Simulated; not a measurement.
Computed results, one entry a study.

```json
{"subject": "Pt(111) / 4.5 Å / 3 layers Os(0001) / 5.5 Å / Pt(111): current against voltage", "lattice_ang": [[2.7731, 0.0, 0.0], [-1.3866, 2.4016, 0.0], [0.0, 0.0, 73.484]], "atoms": [["Pt", 0.0, 0.0, 0.0953], ["Pt", 0.3333, 0.6667, 0.1261], ["Pt", 0.6667, 0.3333, 0.1569], ["Pt", 0.0, 0.0, 0.1877], ["Pt", 0.3333, 0.6667, 0.2185], ["Pt", 0.6667, 0.3333, 0.2493], ["Pt", 0.0, 0.0, 0.2801], ["Pt", 0.3333, 0.6667, 0.3109], ["Pt", 0.6667, 0.3333, 0.3418], ["Pt", 0.0, 0.0, 0.3726], ["Pt", 0.3333, 0.6667, 0.4034], ["Os", 0.6667, 0.3333, 0.4646], ["Os", 0.3333, 0.6667, 0.4932], ["Os", 0.6667, 0.3333, 0.5218], ["Pt", 0.0, 0.0, 0.5966], ["Pt", 0.3333, 0.6667, 0.6274], ["Pt", 0.6667, 0.3333, 0.6582], ["Pt", 0.0, 0.0, 0.6891], ["Pt", 0.3333, 0.6667, 0.7199], ["Pt", 0.6667, 0.3333, 0.7507], ["Pt", 0.0, 0.0, 0.7815], ["Pt", 0.3333, 0.6667, 0.8123], ["Pt", 0.6667, 0.3333, 0.8431], ["Pt", 0.0, 0.0, 0.8739], ["Pt", 0.3333, 0.6667, 0.9047]], "method": "plane-wave DFT, PBE, PAW files; density and current solved under bias between two reservoirs (Landauer), atoms on ideal sites; PAW set soft_1", "program": "unnamed code", "settings_of_one_run": "cutoff 420 eV, 8×8×1 k-mesh, Fermi-Dirac occupations, smearing width 0.1 eV, lead face Pt(111), film Os(0001), film layers 3, gap left 4.5 Å, gap right 5.5 Å, PAW set soft 1", "cost": "2 runs, 19 min in all on 4 threads of Arm Neoverse V2, shared host (the runs of this entry)", "notes": "The program’s warnings: xc potential rough in thin density. On every other k-point the current without the probe differs by up to 21 % (at 0.5 V), so the mesh isn’t converged. Spin-orbit coupling is left out, which matters for Os and Pt.", "results": {"conductance_at_0_v_with_the_probe": "3.5e13 S/m²", "current_density_at_0p5_v_with_the_probe": "1.43e13 A/m²", "voltage_drop_at_0p5_v_with_the_probe": "0.497 V"}}
```

[Logs are printed without paths, hosts, clocks, repeated set-up lines and the standing remarks that a program may print on its own settings, such as how far it seeks lower states.]

[Hosts, paths, dates, database ids (printed as entryN), source tags and the programs' standing remarks are cut or masked in the printed files.]
